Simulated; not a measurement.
**GaSb/InP: band offsets and transmission through a thin layer**

Aim: the band alignment of GaSb/InP and what a thin layer of the second crystal passes. The lead is GaSb zinc blende(111) and the layer set into it InP zinc blende(111), on a common net of side 4.214 Å (-4.2 % and +0.0 % against typed lattice constants near PBE's). Layer spacings come from each crystal relaxed along the normal on that net, and the joins take bond lengths estimated from both crystals. The first steps treat the bulk crystals alone. LDA has lattice constants of its own, so the true strain differs.

Program: an electronic-structure code. Level of theory: LDA DFT, plane waves, PAW files, in the first sound run; inputs show where later runs differ. Results are calculated unless marked as measured.

### Step 1. Set-up

It takes space group R3m (No. 160, trigonal). The conventional cell has a = 4.214 Å, b = 4.214 Å, c = 11.089 Å, α = 90.00°, β = 90.00°, γ = 120.00°. Ga has 4 Sb at 2.60 to 2.77 Å nearest. Sb has 4 Ga at 2.60 to 2.77 Å nearest. Farther neighbours are not listed.

As a file:

```cif
data_structure
_symmetry_space_group_name_H-M 'R3m:H'
_symmetry_Int_Tables_number 160
_cell_length_a 4.2140
_cell_length_b 4.2140
_cell_length_c 11.0892
_cell_angle_alpha 90.000
_cell_angle_beta 90.000
_cell_angle_gamma 120.000
_cell_volume 170.54
loop_
_atom_site_label
_atom_site_type_symbol
_atom_site_symmetry_multiplicity
_atom_site_Wyckoff_symbol
_atom_site_fract_x
_atom_site_fract_y
_atom_site_fract_z
_atom_site_occupancy
Ga1 Ga 3 a 0.00000 0.00000 0.00000 1
Sb1 Sb 3 a 0.66667 0.33333 0.08333 1
```

### Step 2. Relaxing along the normal, strain -0.0419, crystal GaSb zinc blende(111)

The crystal is held to the common net and relaxed along the normal.

The input, input.yaml:

```yaml
crystal:
  lattice:
    - [4.214, 0.0, 0.0]
    - [-2.107, 3.6494310515, 0.0]
    - [0.0, 0.0, 11.089200396]
  atoms:
    - { symbol: Ga, position: [0.0, 0.0, 0.0] }
    - { symbol: Sb, position: [0.0, 0.0, 0.25] }
    - { symbol: Ga, position: [0.3333333333, 0.6666666667, 0.3333333333] }
    - { symbol: Sb, position: [0.3333333333, 0.6666666667, 0.5833333333] }
    - { symbol: Ga, position: [0.6666666667, 0.3333333333, 0.6666666667] }
    - { symbol: Sb, position: [0.6666666667, 0.3333333333, 0.9166666667] }
kpoints:
  mp_grid: { grid: [6, 6, 2] }
scf:
  occupations: { method: fixed }
  max_iter: 120
hamiltonian:
  xc: lda
output: {}
relax:
  f_tol: 0.01
  max_steps: 40
  cell: { fix: [a, b, angles] }
```

Launch:

```console
$ dft run input.yaml --threads 4 --pin off --max-ram 10240MiB --backend cpu --events-out ev --progress --plain --runs-dir out
```

Numbers of over 12 decimals in the logs are rounded to 6 here.

The log of the run:

```text
Engine: dft, aarch64-unknown-linux-gnu
Pseudopotentials: kind: paw
Pseudopotential: Ga, paw, valence charge 13, recommended cutoff 420 eV (normal), Ga.paw
Pseudopotential: Sb, paw, valence charge 15, recommended cutoff 420 eV (normal), Sb.paw
Functional definition: SPW92
  exchange = slater_x
  correlation = pw_c
Crystal: 6 atoms, lattice volume = 170.538 Å³
Basis set: ecut = 420 eV, 3295 PW (Γ)
Bands: 51, of which v1, the nominal top of the filled ones, is band 42 counted from 1 (41 counted from 0)
Symmetry: 18 space group operations
Space group: R3m (ITA 160), of the structure as read, at distance tolerance 5.5e-5 Å
k-points: 14 of 72 (time reversal used)
Non-local potential: Ga, projectors of the file, l = 0: 2, l = 1: 2, l = 2: 3, l = 3: 1
Non-local potential: Sb, projectors of the file, l = 0: 2, l = 1: 2, l = 2: 2, l = 3: 2
PAW form: soft (Blöchl's): semilocal exchange-correlation on the pseudo side does not see the compensation charge
PAW frozen core: Ga, regenerated for the run's functional, and the local potential with it (the file was generated under x = pbe(κ = 0.804, μ = 0.219515), c = pbe(β = 0.066725))
PAW frozen core: Sb, regenerated for the run's functional, and the local potential with it (the file was generated under x = pbe(κ = 0.804, μ = 0.219515), c = pbe(β = 0.066725))
PAW one-centre angular grid: Ga, 590 points (default); XC on 64 Gauss nodes
PAW one-centre angular grid: Sb, 590 points (default); XC on 64 Gauss nodes
Initial density: superposition of atomic densities (neutral atoms: chi_scale 0, normalization atom), corrected by the library's trained network
Initial wavefunctions: pseudopotential atomic-orbital guess
Functional: x = slater, c = lda
SCF iter   1: F=—  HF=-30128.889659 eV  |F-HF|=—  |Δ(HF+E_count)|=         —  Δρ=5.75e-3  dr2=2.40e-2  ethr=1.77e-3  ⟨swp⟩=5.0  Hψ=2515  notcnv=0  defer=89
preconditioner: auto → Resta (q_TF=auto, 2.425 Å⁻¹)  ε∞=3.3  [insulator: Δε(μ)=0.000 eV  Ē_g=13.879 eV  n_scr=50 (ndim 8)  ℏωp=20.9 eV  f_vac=0.088  ε∞_Penn≈3.3]
SCF iter   2: F=—  HF=-30128.880390 eV  |F-HF|=—  |Δ(HF+E_count)|=   9.27e-3  Δρ=2.77e-3  dr2=5.90e-3  ethr=2.86e-5  ⟨swp⟩=2.8  Hψ=1390  notcnv=0  defer=92
SCF iter   3: F=—  HF=-30128.879670 eV  |F-HF|=—  |Δ(HF+E_count)|=   7.20e-4  Δρ=5.14e-4  dr2=3.20e-4  ethr=7.02e-6  ⟨swp⟩=2.0  Hψ=1287  notcnv=0  defer=92
SCF iter   4: F=—  HF=-30128.879564 eV  |F-HF|=—  |Δ(HF+E_count)|=   1.07e-4  Δρ=2.02e-4  dr2=6.89e-5  ethr=3.81e-7  ⟨swp⟩=2.0  Hψ=1055  notcnv=0  defer=92
SCF iter   5: F=—  HF=-30128.879427 eV  |F-HF|=—  |Δ(HF+E_count)|=   1.37e-4  Δρ=8.15e-5  dr2=1.39e-5  ethr=8.21e-8  ⟨swp⟩=2.0  Hψ=882  notcnv=0  defer=58
SCF iter   6: F=—  HF=-30128.879430 eV  |F-HF|=—  |Δ(HF+E_count)|=   3.26e-6  Δρ=1.92e-5  dr2=8.48e-7  ethr=1.65e-8  ⟨swp⟩=3.0  Hψ=1072  notcnv=0  defer=60
SCF iter   7: F=-30128.879430 eV  HF=-30128.879430 eV  |F-HF|=6.91e-10  |Δ(HF+E_count)|=   2.48e-7  Δρ=3.74e-6  dr2=2.92e-8  ethr=1.19e-10  ⟨swp⟩=3.3  Hψ=2807  notcnv=0
SCF 1 converged in 7 iterations: F = -30128.879430 eV  dr2 = 2.92e-8
  greatest PAW one-centre occupation: 0.998 electrons in one spin orbital (limit 2), on the Sb atom at site 5 (counted from 0), in its partial waves of l = 2
relax step   1: F+E_penalty+E_count = -30128.87943033 eV  Δ(F+E_penalty+E_count) = +0.000e0 eV  max|allowed force component| = 4.244e-1 eV/Å  Δτ_max = 0.0000 Å  P = -0.839 GPa  Ω = 170.538 Å³  fix = [a, b, alpha, beta, gamma]  reactions: a +1.685, b +1.685 GPa  (7 SCF iters, dr2 threshold 1.00e-7 eV, accepted)
Crystal: 6 atoms, lattice volume = 162.188 Å³
Basis set: ecut = 420 eV, 3161 PW (Γ)
Initial density: handed on by an earlier stage of this run
Initial wavefunctions: those handed on with the density
iter 1 solved again at ethr=2.64e-5 eV; its pass at ethr=3.10e-3 eV (dr2=2.22e-2 eV) is discarded
SCF iter   1: F=—  HF=-30129.053566 eV  |F-HF|=—  |Δ(HF+E_count)|=         —  Δρ=4.16e-3  dr2=2.29e-2  ethr=2.64e-5  ⟨swp⟩=1.9  Hψ=3582  notcnv=0  defer=94
preconditioner: auto → Resta (q_TF=auto, 2.445 Å⁻¹)  ε∞=3.3  [insulator: Δε(μ)=0.042 eV  Ē_g=14.093 eV  n_scr=38 (ndim 8)  ℏωp=21.4 eV  f_vac=0.048  ε∞_Penn≈3.3]
SCF iter   2: F=—  HF=-30129.047970 eV  |F-HF|=—  |Δ(HF+E_count)|=   5.60e-3  Δρ=2.25e-3  dr2=7.25e-3  ethr=2.64e-5  ⟨swp⟩=2.0  Hψ=750  notcnv=0  defer=92
SCF iter   3: F=—  HF=-30129.046323 eV  |F-HF|=—  |Δ(HF+E_count)|=   1.65e-3  Δρ=2.86e-4  dr2=1.66e-4  ethr=8.64e-6  ⟨swp⟩=3.0  Hψ=1109  notcnv=0  defer=92
SCF iter   4: F=—  HF=-30129.046200 eV  |F-HF|=—  |Δ(HF+E_count)|=   1.23e-4  Δρ=1.46e-4  dr2=2.75e-5  ethr=1.98e-7  ⟨swp⟩=2.0  Hψ=1048  notcnv=0  defer=92
SCF iter   5: F=—  HF=-30129.046183 eV  |F-HF|=—  |Δ(HF+E_count)|=   1.72e-5  Δρ=4.92e-5  dr2=4.66e-6  ethr=3.27e-8  ⟨swp⟩=3.0  Hψ=1405  notcnv=0  defer=91
SCF iter   6: F=-30129.046182 eV  HF=-30129.046181 eV  |F-HF|=2.30e-7  |Δ(HF+E_count)|=   1.43e-6  Δρ=1.71e-5  dr2=4.60e-7  ethr=7.14e-10  ⟨swp⟩=4.0  Hψ=3316  notcnv=0
SCF 2 converged in 6 iterations: F = -30129.046182 eV  dr2 = 4.60e-7
relax step   2: F+E_penalty+E_count = -30129.04618152 eV  Δ(F+E_penalty+E_count) = -1.668e-1 eV  max|allowed force component| = 4.143e-1 eV/Å  Δτ_max = 0.0355 Å  P = +1.299 GPa  Ω = 162.188 Å³  energy of the carried Pulay correction = +1.602e-3 eV  fix = [a, b, alpha, beta, gamma]  reactions: a +1.437, b +1.437 GPa  (6 SCF iters, dr2 threshold 6.00e-7 eV, accepted)
Crystal: 6 atoms, lattice volume = 161.015 Å³
iter 1 solved again at ethr=4.83e-6 eV; its pass at ethr=3.10e-3 eV (dr2=4.06e-3 eV) is discarded
SCF iter   1: F=—  HF=-30129.067488 eV  |F-HF|=—  |Δ(HF+E_count)|=         —  Δρ=2.60e-3  dr2=4.11e-3  ethr=4.83e-6  ⟨swp⟩=3.2  Hψ=3173  notcnv=0  defer=51
automatic band count: iteration 1 solves 48 bands in place of 51: the levels show a gap, and the empty bands left out lie too high to hold charge; the band table lists the bands solved (type scf.n_extra_bands for more)
preconditioner: auto → Resta (q_TF=auto, 2.448 Å⁻¹)  ε∞=3.6  [insulator: Δε(μ)=0.281 eV  Ē_g=13.343 eV  n_scr=38 (ndim 8)  ℏωp=21.5 eV  f_vac=0.060  ε∞_Penn≈3.6]
SCF iter   2: F=—  HF=-30129.066673 eV  |F-HF|=—  |Δ(HF+E_count)|=   8.14e-4  Δρ=1.37e-3  dr2=1.29e-3  ethr=4.83e-6  ⟨swp⟩=2.0  Hψ=682  notcnv=0  defer=50
SCF iter   3: F=—  HF=-30129.066455 eV  |F-HF|=—  |Δ(HF+E_count)|=   2.18e-4  Δρ=1.41e-4  dr2=3.03e-5  ethr=1.53e-6  ⟨swp⟩=2.0  Hψ=1060  notcnv=0  defer=50
SCF iter   4: F=—  HF=-30129.066337 eV  |F-HF|=—  |Δ(HF+E_count)|=   1.18e-4  Δρ=8.97e-5  dr2=8.22e-6  ethr=3.61e-8  ⟨swp⟩=2.9  Hψ=1453  notcnv=0  defer=34
SCF iter   5: F=—  HF=-30129.066328 eV  |F-HF|=—  |Δ(HF+E_count)|=   8.72e-6  Δρ=2.25e-5  dr2=9.29e-7  ethr=9.79e-9  ⟨swp⟩=2.9  Hψ=1184  notcnv=0  defer=33
SCF iter   6: F=-30129.066328 eV  HF=-30129.066328 eV  |F-HF|=6.67e-8  |Δ(HF+E_count)|=   2.61e-8  Δρ=9.97e-6  dr2=1.42e-7  ethr=7.14e-10  ⟨swp⟩=5.1  Hψ=2862  notcnv=0
SCF 3 converged in 6 iterations: F = -30129.066328 eV  dr2 = 1.42e-7
relax step   3: F+E_penalty+E_count = -30129.06632788 eV  Δ(F+E_penalty+E_count) = -2.015e-2 eV  max|allowed force component| = 1.779e-1 eV/Å  Δτ_max = 0.0383 Å  P = +1.813 GPa  Ω = 161.015 Å³  energy of the carried Pulay correction = +1.834e-3 eV  fix = [a, b, alpha, beta, gamma]  reactions: a +2.641, b +2.641 GPa  (6 SCF iters, dr2 threshold 6.00e-7 eV, accepted)
[...]
relax step   4: F+E_penalty+E_count = -30129.07364406 eV  Δ(F+E_penalty+E_count) = -7.316e-3 eV  max|allowed force component| = 2.295e-3 eV/Å  Δτ_max = 0.0136 Å  P = +1.443 GPa  Ω = 161.877 Å³  energy of the carried Pulay correction = +1.663e-3 eV  fix = [a, b, alpha, beta, gamma]  reactions: a +2.153, b +2.153 GPa  (4 SCF iters, dr2 threshold 6.00e-7 eV, accepted)
Initial wavefunctions: pseudopotential atomic-orbital guess (no wavefunctions were taken with the density)
iter 1 solved again at ethr=4.89e-7 eV; its pass at ethr=3.10e-3 eV (dr2=4.10e-4 eV) is discarded
SCF iter   1: F=—  HF=-30129.072013 eV  |F-HF|=—  |Δ(HF+E_count)|=         —  Δρ=6.01e-5  dr2=1.44e-6  ethr=4.89e-7  ⟨swp⟩=2.8  Hψ=3951  notcnv=0  defer=93
preconditioner: auto → Resta (q_TF=auto, 2.446 Å⁻¹)  ε∞=3.3  [insulator: Δε(μ)=0.181 eV  Ē_g=14.095 eV  n_scr=38 (ndim 8)  ℏωp=21.4 eV  f_vac=0.062  ε∞_Penn≈3.3]
SCF iter   2: F=—  HF=-30129.072007 eV  |F-HF|=—  |Δ(HF+E_count)|=   5.68e-6  Δρ=4.12e-5  dr2=1.02e-6  ethr=1.71e-9  ⟨swp⟩=2.8  Hψ=1336  notcnv=0  defer=78
SCF iter   3: F=—  HF=-30129.072007 eV  |F-HF|=—  |Δ(HF+E_count)|=   6.74e-8  Δρ=8.20e-6  dr2=4.68e-8  ethr=1.21e-9  ⟨swp⟩=2.0  Hψ=964  notcnv=0  defer=78
SCF iter   4: F=—  HF=-30129.072007 eV  |F-HF|=—  |Δ(HF+E_count)|=   8.66e-8  Δρ=1.80e-6  dr2=7.20e-9  ethr=5.57e-11  ⟨swp⟩=2.0  Hψ=1048  notcnv=0  defer=78
SCF iter   5: F=—  HF=-30129.072007 eV  |F-HF|=—  |Δ(HF+E_count)|=   5.09e-9  Δρ=6.80e-7  dr2=1.22e-9  ethr=8.57e-12  ⟨swp⟩=2.0  Hψ=1048  notcnv=0  defer=78
SCF iter   6: F=—  HF=-30129.072007 eV  |F-HF|=—  |Δ(HF+E_count)|=  2.40e-10  Δρ=2.16e-7  dr2=7.68e-11  ethr=1.46e-12  ⟨swp⟩=2.1  Hψ=846  notcnv=0  defer=78
SCF iter   7: F=-30129.072007 eV  HF=-30129.072007 eV  |F-HF|=3.64e-12  |Δ(HF+E_count)|=  2.18e-11  Δρ=6.53e-8  dr2=6.64e-12  ethr=1.00e-12  ⟨swp⟩=4.2  Hψ=2328  notcnv=0
SCF 5 converged in 7 iterations: F = -30129.072007 eV  dr2 = 6.64e-12
relax step   5: F+E_penalty+E_count = -30129.07200697 eV  Δ(F+E_penalty+E_count) = +1.637e-3 eV  max|allowed force component| = 2.229e-3 eV/Å  Δτ_max = 0.0000 Å  P = +1.443 GPa  Ω = 161.877 Å³  fix = [a, b, alpha, beta, gamma]  reactions: a +2.155, b +2.155 GPa  stress off target by 2.05e-2 GPa on what of the cell is left free  SCF on the basis re-selected at this cell (its energy is not comparable with the rows above)  (7 SCF iters)
basis re-selected at this cell: Δ(F+E_penalty+E_count) = +1.637e-3 eV, ΔP = +0.000 GPa vs the last step (what re-selecting the basis moved, of the pressure what is left beyond the Pulay correction that the steps carried, after the strain that the cell walked since its last selection, with what the two solves' SCF thresholds leave and, on support functions, any second-order correction that the steps lacked; it is no measure of the basis error at this ecutwfc). The dense FFT grid was sized anew with the basis: this SCF ran on 30×30×72 points, the steps before it on 30×30×75, so part of this shift can come from that change (see relax.cell in the input reference). [rest of the remark cut]
SCF converged after 7 iterations
Free energy (F): -30129.072007 eV
Harris-Foulkes:  -30129.072007 eV  (|F-HF|=3.64e-12)
Internal energy: -30129.072007 eV  (E = F + TS)
E sigma→0 (E₀):  -30129.072007 eV
Fermi energy:    8.240594 eV
--- Per-component energies (eV) ---
  E_band       = -756.230586
  E_kinetic    = 979.120336
  E_local      = -11530.209827  (includes V_loc(G=0)·N_el)
  E_nonlocal   = 2380.344911
  E_hartree    = 5308.059628
  E_xc         = -622.100699
  E_vxc        = -470.511143  (∫ρ·V_xc dr)
  E_paw        = -19020.084710  (= ΣΔE_a)
  E_vpaw       = -2731.093973  (= ΣTr[D̂ρ^β])
  E_aug_tail   = -0.000371  (compensation charges beyond the density's cutoff)
  E_ewald      = -7631.063186
  E_core_change = 6.861910  (= ΣΔE_core)
  E_smearing   = -0.000000  (= −TS)
  E_closure    = -0.000000  (closes the sum)
  Σ components = -30129.072007   (vs F -30129.072007, Δ=0.00e0)
--- Forces (eV/Å), atoms counted from 1 ---
  atom   1  Ga    -0.00000000    -0.00000000     0.00222932
  atom   2  Sb     0.00000000     0.00000000    -0.00222934
  atom   3  Ga    -0.00000000    -0.00000000     0.00222932
  atom   4  Sb     0.00000000     0.00000000    -0.00222934
  atom   5  Ga    -0.00000000    -0.00000000     0.00222932
  atom   6  Sb     0.00000000     0.00000000    -0.00222934
  max |Σ_I F_I| component: 4.61e-8 eV/Å
--- Stress (GPa, compression-positive) ---
        2.154963       0.000000       0.000000
        0.000000       2.154963       0.000000
        0.000000       0.000000       0.020513
  P = ⅓ Tr σ = 1.4435 GPa (14.435 kbar)
--- Relaxed structure (4 steps of the walk, 4 accepted, 1 SCFs on fresh bases) ---
  F+E_penalty+E_count = -30129.07200697 eV   max|allowed force component| = 2.229e-3 eV/Å   (the final SCF, on the basis selected at the relaxed cell)
  cell:  # Å, volume = 161.8767 Å³
    - [4.214000, 0, 0]
    - [-2.107000, 3.649431, 0]
    - [0, 0, 10.526033]
  atoms:
    - { symbol: Ga, position: [3.8038919014242465e-19, 0, 0.000976503] }
    - { symbol: Sb, position: [-3.8038919014242485e-19, 0, 0.249023] }
    - { symbol: Ga, position: [0.333333, 0.666667, 0.334310] }
    - { symbol: Sb, position: [0.333333, 0.666667, 0.582357] }
    - { symbol: Ga, position: [0.666667, 0.333333, 0.667643] }
    - { symbol: Sb, position: [0.666667, 0.333333, 0.915690] }
```

Wall time 8.6 s (4 threads of Arm Neoverse V2, shared host); peak memory 0.51 GiB.

Relaxation path:

| step | energy less that of the first step (eV) | largest force component (eV/Å) | pressure (GPa) | volume (Å³) |
| --- | --- | --- | --- | --- |
| 1 | 0.0000 | 0.4244 | -0.84 | 170.54 |
| 2 | -0.1668 | 0.4143 | 1.30 | 162.19 |
| 3 | -0.1869 | 0.1779 | 1.81 | 161.01 |
| 4 | -0.1942 | 0.0023 | 1.44 | 161.88 |
| 5* | -0.1926 | 0.0022 | 1.44 | 161.88 |

Relaxation steps marked * repeat the geometry before them on a plane-wave basis chosen anew for their cell, so energy and pressure can jump there.

Forces are held to the 18 operations that the run works with; a distortion that breaks them can't arise in this run.

| conventional cell, symmetrised | before | after | change |
| --- | --- | --- | --- |
| a (Å) | 4.214 | 4.214 | -0.0 % |
| b (Å) | 4.214 | 4.214 | -0.0 % |
| c (Å) | 11.089 | 10.526 | -5.1 % |
| volume (Å³/atom) | 28.42 | 26.98 | -5.1 % |

The atoms that moved most (Å, as changes of fractional coordinates times the final cell):

| atom | dx | dy | dz | length |
| --- | --- | --- | --- | --- |
| Sb6 | 0.000 | 0.000 | -0.010 | 0.010 |
| Ga5 | 0.000 | 0.000 | 0.010 | 0.010 |
| Ga1 | 0.000 | 0.000 | 0.010 | 0.010 |
| Ga3 | 0.000 | 0.000 | 0.010 | 0.010 |
| Sb4 | 0.000 | 0.000 | -0.010 | 0.010 |
| Sb2 | 0.000 | 0.000 | -0.010 | 0.010 |

The relaxed structure:

```xyz
6
Lattice="4.2140 0.0000 0.0000 -2.1070 3.6494 0.0000 0.0000 0.0000 10.5260" Properties=species:S:1:pos:R:3 pbc="T T T"
Ga    0.0000    0.0000    0.0103
Sb    0.0000    0.0000    2.6212
Ga    0.0000    2.4330    3.5190
Sb    0.0000    2.4330    6.1299
Ga    2.1070    1.2165    7.0276
Sb    2.1070    1.2165    9.6386
```

This step gave:

* free energy: -30129.0720 eV
* Fermi energy: 8.241 eV
* pressure: 1.443 GPa

The relaxation ends with a largest force component of 0.0022 eV/Å.

### Step 3. Band edges, strain -0.0419, crystal GaSb zinc blende(111)

The band edges of this cell are searched, off the mesh as well.

The input, input.yaml:

```yaml
crystal:
  lattice:
    - [4.214, 0.0, 0.0]
    - [-2.107, 3.6494310515, 0.0]
    - [0.0, 0.0, 10.5260331071]
  atoms:
    - { symbol: Ga, position: [0.0, 0.0, 0.0009765028] }
    - { symbol: Sb, position: [0.0, 0.0, 0.2490234972] }
    - { symbol: Ga, position: [0.3333333333, 0.6666666667, 0.3343098361] }
    - { symbol: Sb, position: [0.3333333333, 0.6666666667, 0.5823568305] }
    - { symbol: Ga, position: [0.6666666667, 0.3333333333, 0.6676431695] }
    - { symbol: Sb, position: [0.6666666667, 0.3333333333, 0.9156901639] }
kpoints:
  mp_grid: { grid: [8, 8, 4] }
  band_path: { path: [VBM, CBM], npoints: 24 }
scf:
  occupations: { method: fixed }
  max_iter: 120
hamiltonian:
  xc: lda
output:
  eigenvalues: true
checkpoint:
  write: GaSb.run
  compress: false
  write_wavefunctions: false
```

The log of the run:

```text
[...]
Crystal: 6 atoms, lattice volume = 161.877 Å³
Basis set: ecut = 420 eV, 3161 PW (Γ)
Bands: 51, of which v1, the nominal top of the filled ones, is band 42 counted from 1 (41 counted from 0)
Symmetry: 18 space group operations
[...]
k-points: 35 of 256 (time reversal used)
[...]
SCF iter   1: F=—  HF=-30129.127535 eV  |F-HF|=—  |Δ(HF+E_count)|=         —  Δρ=5.96e-3  dr2=2.43e-2  ethr=1.77e-3  ⟨swp⟩=4.9  Hψ=6488  notcnv=0  defer=219
[...]
SCF iter   7: F=-30129.119160 eV  HF=-30129.119160 eV  |F-HF|=1.53e-9  |Δ(HF+E_count)|=   1.05e-7  Δρ=2.97e-6  dr2=1.50e-8  ethr=1.19e-10  ⟨swp⟩=10.6  Hψ=6780  notcnv=0
SCF 1 converged in 7 iterations: F = -30129.119160 eV  dr2 = 1.50e-8
[...]
NSCF: frozen V_eff on 34 k-points
[...]
SCF converged after 7 iterations
Free energy (F): -30129.119160 eV
[...]
Internal energy: -30129.119160 eV  (E = F + TS)
E sigma→0 (E₀):  -30129.119160 eV
Fermi energy:    8.236972 eV
[...]
--- Band table (eV; the first three rows and the last of 35) ---
  k-point 0: bands = [... 38 lower, 7.2458, 8.0516, 8.2370, 8.2370, 8.4191, 8.9623, 8.9623, 10.8407, ... 5 higher]
  k-point 1: bands = [... 38 lower, 7.5002, 7.5002, 8.1063, 8.1063, 8.8229, 9.1758, 9.2699, 11.1126, ... 5 higher]
  k-point 2: bands = [... 38 lower, 7.8130, 7.8130, 7.8130, 7.8130, 8.7752, 9.3896, 9.3896, 11.5582, ... 5 higher]
  k-point 34: bands = [... 38 lower, 4.8262, 5.3506, 5.3506, 6.0806, 10.4151, 10.9243, 10.9243, 11.4277, ... 5 higher]
```

Wall time 27 s (4 threads); peak memory 0.54 GiB.

This step gave:

- free energy: -30129.1192 eV
- Fermi energy: 8.237 eV
- gap on the k-mesh: 0.1822 eV
- gap on path: 0.1822 eV, by band count; negative where bands overlap
- edge places on path: 0, 0 1/A along the path

Levels at VBM (eV): -5.55, -5.55, -0.99, -0.99, -0.99, -0.99, -0.19, 0.00, 0.00, 0.18, 0.73, 0.73, 2.60, 2.76, 2.76, 3.79, 3.79, 3.79.

The searched edges give 0.182 eV, as on the mesh.

[end of part 1 of 4]

[Logs are printed without paths, hosts, clocks, repeated set-up lines and the standing remarks that a program may print on its own settings, such as how far it seeks lower states.]

[Hosts, paths, dates, database ids (printed as entryN), source tags and the programs' standing remarks are cut or masked in the printed files.]
